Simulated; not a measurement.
# Simulated STM of Ni(100)-c(2x2)-Te, hollow site, part 2 of 2

Aim: Tersoff-Hamann images and vacuum spectra of Ni(100)-c(2x2)-Te, hollow site.

Plane-wave DFT, PBE-D3(BJ), built-in PAW (the session's first sound run).

So far, work function, upper face (eV): step 2 (relaxation) 4.12; step 3 (images and spectra) 4.10.

### 4. Another functional: hamiltonian.xc = "lda"

This step: plane-wave DFT, LDA, built-in PAW; Tersoff-Hamann images, but for the change named below.

The geometry is kept and the functional is LDA; other changes against the main runs: but for the change named below files and no dispersion term, which doesn't act on the electrons.

File input.yaml:

```yaml
crystal:
  lattice:
    - [3.52, 0.0, 0.0]
    - [0.0, 3.52, 0.0]
    - [0.0, 0.0, 24.2903173879]
  atoms:
    - { symbol: Ni, position: [0.0, 0.5, 0.3499336737], spin: 0.7 }
    - { symbol: Ni, position: [0.5, 0.0, 0.3499336737], spin: 0.7 }
    - { symbol: Ni, position: [0.0, 0.0, 0.4223905285], spin: 0.7 }
    - { symbol: Ni, position: [0.5, 0.5, 0.4223905285], spin: 0.7 }
    - { symbol: Ni, position: [0.0, 0.5, 0.4929899503], spin: 0.7 }
    - { symbol: Ni, position: [0.5, 0.0, 0.4939515492], spin: 0.7 }
    - { symbol: Ni, position: [0.0, 0.0, 0.5654842348], spin: 0.7 }
    - { symbol: Ni, position: [0.5, 0.5, 0.5654842348], spin: 0.7 }
    - { symbol: Te, position: [0.5, 0.0, 0.6390243009] }
magnetization:
  spin_polarized: true
kpoints:
  mp_grid: { grid: [18, 18, 1] }
hamiltonian:
  xc: lda
scf:
  occupations: { method: fermi_dirac, width: 0.05 }
  convergence: { dr2_threshold: 1.0e-09 }
  n_extra_bands: 20
efield:
  axis: 3
  dipole_correction: true
  ramp_position: 0.97
  ramp_width: 0.06
output:
  band_densities: [{ e_range: [-1.0, 0] }, { e_range: [0, 1.0] }]
  write_potential: true
  write_density: true
  volumetric_format: npy
```

Run with:

```sh
$ dft run input.yaml --threads 4 --pin off --max-ram 12288MiB --backend cpu --events-out ev --progress --plain --runs-dir out
```

Run time: 4.1 min. Hardware: 4 threads of Arm Neoverse V2, shared host; peak memory 3.3 GiB.

This step gave:

```
energy at zero smearing        : -53011.7727 eV
total moment                   : 4.361 μB
work function, upper face      : 4.355 eV
work function, lower face      : 5.278 eV
dipole along the normal        : 0.06324 e·Å
decay constant at -1 V         : 1.205 Å⁻¹
decay constant at +1 V         : 1.100 Å⁻¹
step between the vacuum levels : -0.9236 eV
```

Tip height over the top atom over a1 and a2. Constant current at the density 1.372e-04 e/Å^3, sample bias -1 V.

Ten even steps from '0' (2.84 Å) to '9' (3.12 Å):
```
455567788999999988776555
445566788999999988766554
444556778899999887765544
344456677888888877665444
333445667788888776654433
223344566777777766544332
222334456667776665443322
111233445566666554433211
001123344555555544332110
000112334455555443321100
000012234445554443221000
000012233444544433221000
000012234445554443221000
000112334455555443321100
001123344555555544332110
111233445566666554433211
222334456667776665443322
223344566777777766544332
333445667788888776654433
344456677888888877665444
444556778899999887765544
445566788999999988766554
455567788999999988776555
555567788999999988776555
```
Columns: a1 from 0 to 0.958; rows upwards: a2 from 0 to 0.958.

Tip height over the top atom over a1 and a2. Constant current at the density 1.482e-04 e/Å^3, sample bias -1 V, tip polarisation 0.4 along the up spin.

Ten even steps from '0' (2.85 Å) to '9' (3.12 Å):
```
555567788999999988776555
445566788999999988766554
444556778899999887765544
444456677888888877665444
333445667788888776654433
223344566777777766544332
222334456667776665443322
111233445566666554433211
011123344555655544332111
000112334455555443321100
000112234445554443221100
000012234445554443221000
000112234445554443221100
000112334455555443321100
011123344555655544332111
111233445566666554433211
222334456667776665443322
223344566777777766544332
333445667788888776654433
444456677888888877665444
444556778899999887765544
445566788999999988766554
555567788999999988776555
555667788999999988776655
```
Columns: a1 from 0 to 0.958; rows upwards: a2 from 0 to 0.958.

Tip height over the top atom over a1 and a2. Constant current at the density 2.764e-04 e/Å^3, sample bias +1 V.

Ten even steps from '_' (2.83 Å) to '@' (3.11 Å):
```
++++****####%%%%@@@@@@@@@@@@@@@@@@%%%%####****++
++++++****##%%%%@@@@@@@@@@@@@@@@@@%%%%##****++++
++++++****####%%%%@@@@@@@@@@@@@@%%%%####****++++
====++++****####%%%%@@@@@@@@@@%%%%####****++++==
======++++****####%%%%%%%%%%%%%%####****++++====
------====++****####%%%%%%%%%%####****++====----
::::----====++****##############****++====----::
....::::--====++******######******++====--::::..
......::::--==++++**************++++==--::::....
____....::----==++++++******++++++==----::....__
______....::--====++++++**++++++====--::....____
______....::--====++++++++++++++====--::....____
______....::--====++++++**++++++====--::....____
____....::----==++++++******++++++==----::....__
......::::--==++++**************++++==--::::....
....::::--====++******######******++====--::::..
::::----====++****##############****++====----::
------====++****####%%%%%%%%%%####****++====----
======++++****####%%%%%%%%%%%%%%####****++++====
====++++****####%%%%@@@@@@@@@@%%%%####****++++==
++++++****####%%%%@@@@@@@@@@@@@@%%%%####****++++
++++++****##%%%%@@@@@@@@@@@@@@@@@@%%%%##****++++
++++****####%%%%@@@@@@@@@@@@@@@@@@%%%%####****++
++******####%%%%@@@@@@@@@@@@@@@@@@%%%%####******
```
Columns: a1 from 0 to 0.958; rows upwards: a2 from 0 to 0.958.

Tip height over the top atom over a1 and a2. Constant current at the density 2.727e-04 e/Å^3, sample bias +1 V, tip polarisation 0.4 along the up spin.

Ten even steps from '0' (2.81 Å) to '9' (3.12 Å):
```
556677889999999998877665
555667888999999988876655
555667788999999988776655
445566778889998887766554
444456677888888877665444
333445667788888776654433
223344566777777766544332
122234456667776665443222
111223445666666654432211
001123345556665554332110
000122344555555544322100
000112344555555544321100
000122344555555544322100
001123345556665554332110
111223445666666654432211
122234456667776665443222
223344566777777766544332
333445667788888776654433
444456677888888877665444
445566778889998887766554
555667788999999988776655
555667888999999988876655
556677889999999998877665
556677889999999998877665
```
Columns: a1 from 0 to 0.958; rows upwards: a2 from 0 to 0.958.

Site moment by atom:

| atom | site moment (μB) |
| --- | --- |
| Ni1 | 0.721 |
| Ni2 | 0.770 |
| Ni3 | 0.656 |
| Ni4 | 0.656 |
| Ni5 | 0.658 |
| Ni6 | 0.477 |
| Ni7 | 0.289 |
| Ni8 | 0.289 |
| Te9 | 0.011 |

The work function comes to 4.35 eV, +0.26 eV from the first level.

### 5. Another functional: hamiltonian.xc = "rpbe"

This step: plane-wave DFT, RPBE, built-in PAW; Tersoff-Hamann images, but for the change named below.

The geometry is kept and the functional is RPBE; other changes against the main runs: but for the change named below files and no dispersion term, which doesn't act on the electrons.

Changes to input.yaml since step 4:

```diff
@@ -20,3 +20,3 @@
 hamiltonian:
-  xc: lda
+  xc: rpbe
 scf:
```

The job ended after 3 min (4 threads; peak memory 3.3 GiB; 12 min of CPU time).

Numbers from this step:

```yaml
energy_at_zero_smearing: -53745.3040 eV
total_moment: 4.750 μB
work_function_upper_face: 3.997 eV
work_function_lower_face: 4.756 eV
dipole_along_the_normal: 0.05202 e·Å
decay_constant_at_minus_1_v: 1.155 Å⁻¹
decay_constant_at_plus_1_v: 1.024 Å⁻¹
step_between_the_vacuum_levels: -0.7596 eV
```

Tip height over the top atom over a1 and a2. Constant current at the density 1.519e-04 e/Å^3, sample bias -1 V.

Ten even steps from '_' (2.77 Å) to '@' (3.15 Å):
```
++++++****##%%%%@@@@@@@@@@@@@@@@@@%%%%##****++++
++++++++**####%%%%@@@@@@@@@@@@@@%%%%####**++++++
====++++****##%%%%%%@@@@@@@@@@%%%%%%##****++++==
======++++**####%%%%%%@@@@@@%%%%%%####**++++====
----====++++**####%%%%%%%%%%%%%%####**++++====--
------====++****######%%%%%%######****++====----
::::::--====++++****##########****++++====--::::
....::::--====++++**************++++====--::::..
......::::--====++++++******++++++====--::::....
____....::::--====++++++++++++++====--::::....__
______....::----====++++++++++====----::....____
______....::----====++++++++++====----::....____
______....::----====++++++++++====----::....____
____....::::--====++++++++++++++====--::::....__
......::::--====++++++******++++++====--::::....
....::::--====++++**************++++====--::::..
::::::--====++++****##########****++++====--::::
------====++****######%%%%%%######****++====----
----====++++**####%%%%%%%%%%%%%%####**++++====--
======++++**####%%%%%%@@@@@@%%%%%%####**++++====
====++++****##%%%%%%@@@@@@@@@@%%%%%%##****++++==
++++++++**####%%%%@@@@@@@@@@@@@@%%%%####**++++++
++++++****##%%%%@@@@@@@@@@@@@@@@@@%%%%##****++++
++++++****##%%%%@@@@@@@@@@@@@@@@@@%%%%##****++++
```
Columns: a1 from 0 to 0.958; rows upwards: a2 from 0 to 0.958.

Tip height over the top atom over a1 and a2. Constant current at the density 1.684e-04 e/Å^3, sample bias -1 V, tip polarisation 0.4 along the up spin.

Ten even steps from '0' (2.77 Å) to '9' (3.15 Å):
```
555667889999999998876655
555667788999999988776655
445566788899999888766554
444556778889998887765544
334456677888888877665443
333445667778887776654433
222344566677777666544322
112234455666666655443221
111223445566666554432211
001122344555555544322110
000112334455555443321100
000112334455555443321100
000112334455555443321100
001122344555555544322110
111223445566666554432211
112234455666666655443221
222344566677777666544322
333445667778887776654433
334456677888888877665443
444556778889998887765544
445566788899999888766554
555667788999999988776655
555667889999999998876655
555667889999999998876655
```
Columns: a1 from 0 to 0.958; rows upwards: a2 from 0 to 0.958.

Tip height over the top atom over a1 and a2. Constant current at the density 2.988e-04 e/Å^3, sample bias +1 V.

Values in Å, 12 rows by 16 columns, each cell a mean:
```
2.98 2.99 3.02 3.04 3.07 3.09 3.10 3.11 3.11 3.11 3.10 3.08 3.06 3.03 3.01 2.99
2.96 2.97 3.00 3.02 3.05 3.07 3.09 3.10 3.10 3.09 3.08 3.07 3.04 3.01 2.99 2.97
2.93 2.94 2.96 2.99 3.02 3.04 3.06 3.07 3.07 3.07 3.05 3.04 3.01 2.98 2.95 2.93
2.88 2.89 2.92 2.95 2.98 3.01 3.03 3.04 3.04 3.04 3.02 3.00 2.97 2.94 2.91 2.89
2.83 2.84 2.87 2.91 2.94 2.97 2.99 3.01 3.01 3.00 2.99 2.96 2.93 2.90 2.86 2.84
2.80 2.81 2.85 2.88 2.92 2.95 2.97 2.99 2.99 2.98 2.97 2.94 2.91 2.87 2.83 2.81
2.81 2.82 2.86 2.89 2.93 2.96 2.98 2.99 3.00 2.99 2.97 2.95 2.92 2.88 2.84 2.82
2.85 2.86 2.90 2.93 2.96 2.99 3.01 3.02 3.02 3.02 3.00 2.98 2.95 2.92 2.88 2.86
2.90 2.91 2.94 2.97 3.00 3.02 3.05 3.05 3.06 3.05 3.04 3.02 2.99 2.96 2.93 2.91
2.95 2.96 2.98 3.01 3.04 3.06 3.08 3.08 3.09 3.08 3.07 3.05 3.02 3.00 2.97 2.95
2.98 2.99 3.01 3.03 3.06 3.08 3.10 3.10 3.11 3.10 3.09 3.07 3.05 3.03 3.00 2.98
2.99 3.00 3.02 3.04 3.07 3.09 3.10 3.11 3.11 3.11 3.10 3.08 3.06 3.04 3.01 2.99
```
Columns: a1 from 0 to 0.958; rows upwards: a2 from 0 to 0.958.

Tip height over the top atom over a1 and a2. Constant current at the density 2.926e-04 e/Å^3, sample bias +1 V, tip polarisation 0.4 along the up spin.

Ten even steps from '0' (2.79 Å) to '9' (3.12 Å):
```
566677889999999998877666
556677889999999998877665
555667788999999988776655
455567788899999888776555
444556778888888887765544
334455677788888777655443
233345567777777776554333
222334556677777665543322
111233455666666655433211
001123445566666554432110
000123345556665554332100
000122344555555544322100
000123345556665554332100
001123445566666554432110
111233455666666655433211
222334556677777665543322
233345567777777776554333
334455677788888777655443
444556778888888887765544
455567788899999888776555
555667788999999988776655
556677889999999998877665
566677889999999998877666
566677889999999998877666
```
Columns: a1 from 0 to 0.958; rows upwards: a2 from 0 to 0.958.

The work function comes to 4.00 eV, -0.10 eV from the first level.

### 6. A changed input

This step: plane-wave DFT, PBE-D3(BJ), built-in PAW; Tersoff-Hamann images.

A run with a changed input: it repeats the earlier run that gave the images with kpoints.mp_grid.grid from [18, 18, 1] to [4, 4, 1]; its output block differs too.

Changes to input.yaml since step 5:

```diff
@@ -18,5 +18,6 @@
 kpoints:
-  mp_grid: { grid: [18, 18, 1] }
+  mp_grid: { grid: [4, 4, 1] }
 hamiltonian:
-  xc: rpbe
+  xc: pbe
+  dispersion: d3bj
 scf:
```

Elapsed: 17 s, on 4 threads; peak memory 1.1 GiB.

| quantity | this run | earlier run | difference |
| --- | --- | --- | --- |
| work function, upper face (eV) | 4.239 | 4.099 | 0.14 |
| work function, lower face (eV) | 4.917 | 4.926 | -0.0095 |
| dipole along the normal (e·Å) | 0.04641 | 0.05667 | -0.010 |
| total moment (μB) | 5.126 | 4.674 | 0.45 |
| decay constant at -1 V (Å⁻¹) | 1.181 | 1.174 | 0.0067 |
| corrugation at -1 V, setpoint from 3 Å (Å) | 0.2527 | 0.3471 | -0.094 |
| corrugation at -1 V, setpoint from 3 Å, polarised tip (Å) | 0.2352 | 0.3419 | -0.11 |
| decay constant at +1 V (Å⁻¹) | 1.068 | 1.049 | 0.019 |
| corrugation at +1 V, setpoint from 3 Å (Å) | 0.4071 | 0.3014 | 0.11 |

What moves beyond 0.01 in its unit (for the dipole 0.5 % and 5e-5 e·Å, for corrugations under 0.1 Å a tenth of their size): dipole along the normal (-0.0103 e·Å), total moment (+0.451 μB), work function, upper face (+0.14 eV), corrugation at -1 V, setpoint from 3 Å, polarised tip (-0.107 Å) and corrugation at +1 V, setpoint from 3 Å (+0.106 Å), among others.

The change shows in the results, which are not taken further.

### 7. A changed input

An input spoilt on purpose, to show how the run answers: it repeats the earlier run that gave the images with efield.amplitude to 0 and efield.dipole_correction from true to false, and scf.max_iter set to 60; its output block differs too.

Changes to input.yaml since step 6:

```diff
@@ -18,3 +18,3 @@
 kpoints:
-  mp_grid: { grid: [4, 4, 1] }
+  mp_grid: { grid: [18, 18, 1] }
 hamiltonian:
@@ -26,7 +26,9 @@
   n_extra_bands: 20
+  max_iter: 60
 efield:
   axis: 3
-  dipole_correction: true
+  dipole_correction: false
   ramp_position: 0.97
   ramp_width: 0.06
+  amplitude: 0
 output:
```

Run time: 0.02 s. Hardware: 4 threads; peak memory 0.031 GiB.

The input was rejected at the start.

The program's message: “Error: invalid value for `efield.amplitude`: is zero with dipole_correction: false — the section would apply nothing; set a non-zero amplitude, enable dipole_correction, or remove the block”

The fault put into the input: a field block that applies nothing.

### 8. Outcome

| Item | Value |
| --- | --- |
| work function | 4.10 eV |
| filled states, sample bias -0.3 V, setpoint the mean density at 3 Å | corrugation 0.31 Å, highest over Te |
| filled states, sample bias -0.3 V, setpoint the mean density at 5 Å | corrugation 0.067 Å, highest over Te |
| filled states, sample bias -1 V, setpoint the mean density at 3 Å | corrugation 0.35 Å, highest over Te |
| filled states, sample bias -1 V, setpoint the mean density at 5 Å | corrugation 0.078 Å, highest over Te |
| filled states, sample bias -2 V, setpoint the mean density at 3 Å | corrugation 0.46 Å, highest over Te |
| filled states, sample bias -2 V, setpoint the mean density at 5 Å | corrugation 0.11 Å, highest over Te |
| empty states, sample bias +0.3 V, setpoint the mean density at 3 Å | corrugation 0.23 Å, highest over Te |
| empty states, sample bias +0.3 V, setpoint the mean density at 5 Å | corrugation 0.038 Å, highest over Te |
| empty states, sample bias +1 V, setpoint the mean density at 3 Å | corrugation 0.30 Å, highest over Te |
| empty states, sample bias +1 V, setpoint the mean density at 5 Å | corrugation 0.067 Å, highest over Te |
| empty states, sample bias +2 V, setpoint the mean density at 3 Å | corrugation 0.33 Å, highest over Te |
| empty states, sample bias +2 V, setpoint the mean density at 5 Å | corrugation 0.073 Å, highest over Te |

The bright spots lie over Te in the filled states and over Te in the empty states, with corrugations from 0.038 to 0.46 Å. Between 3 and 5 Å the density falls as exp(−2κz) with κ from 0.97 to 1.21 Å⁻¹, so the current drops by a factor of 6.9 to 11 per ångström. A spin-polarised tip changes the corrugation; over all biases run the largest change is from 0.31 to 0.33 Å. The Tersoff-Hamann model takes an s-wave tip and leaves out forces between tip and sample. The in-plane cell was held at the value typed in, not relaxed. The magnetic order is the one reached from the typed start; other orders were not compared. Spin-orbit coupling is left out, which matters for the bands of elements this heavy.

[Logs are printed without paths, hosts, clocks, repeated set-up lines and the standing remarks that a program may print on its own settings, such as how far it seeks lower states.]

[Hosts, paths, dates, database ids (printed as entryN), source tags and the programs' standing remarks are cut or masked in the printed files.]
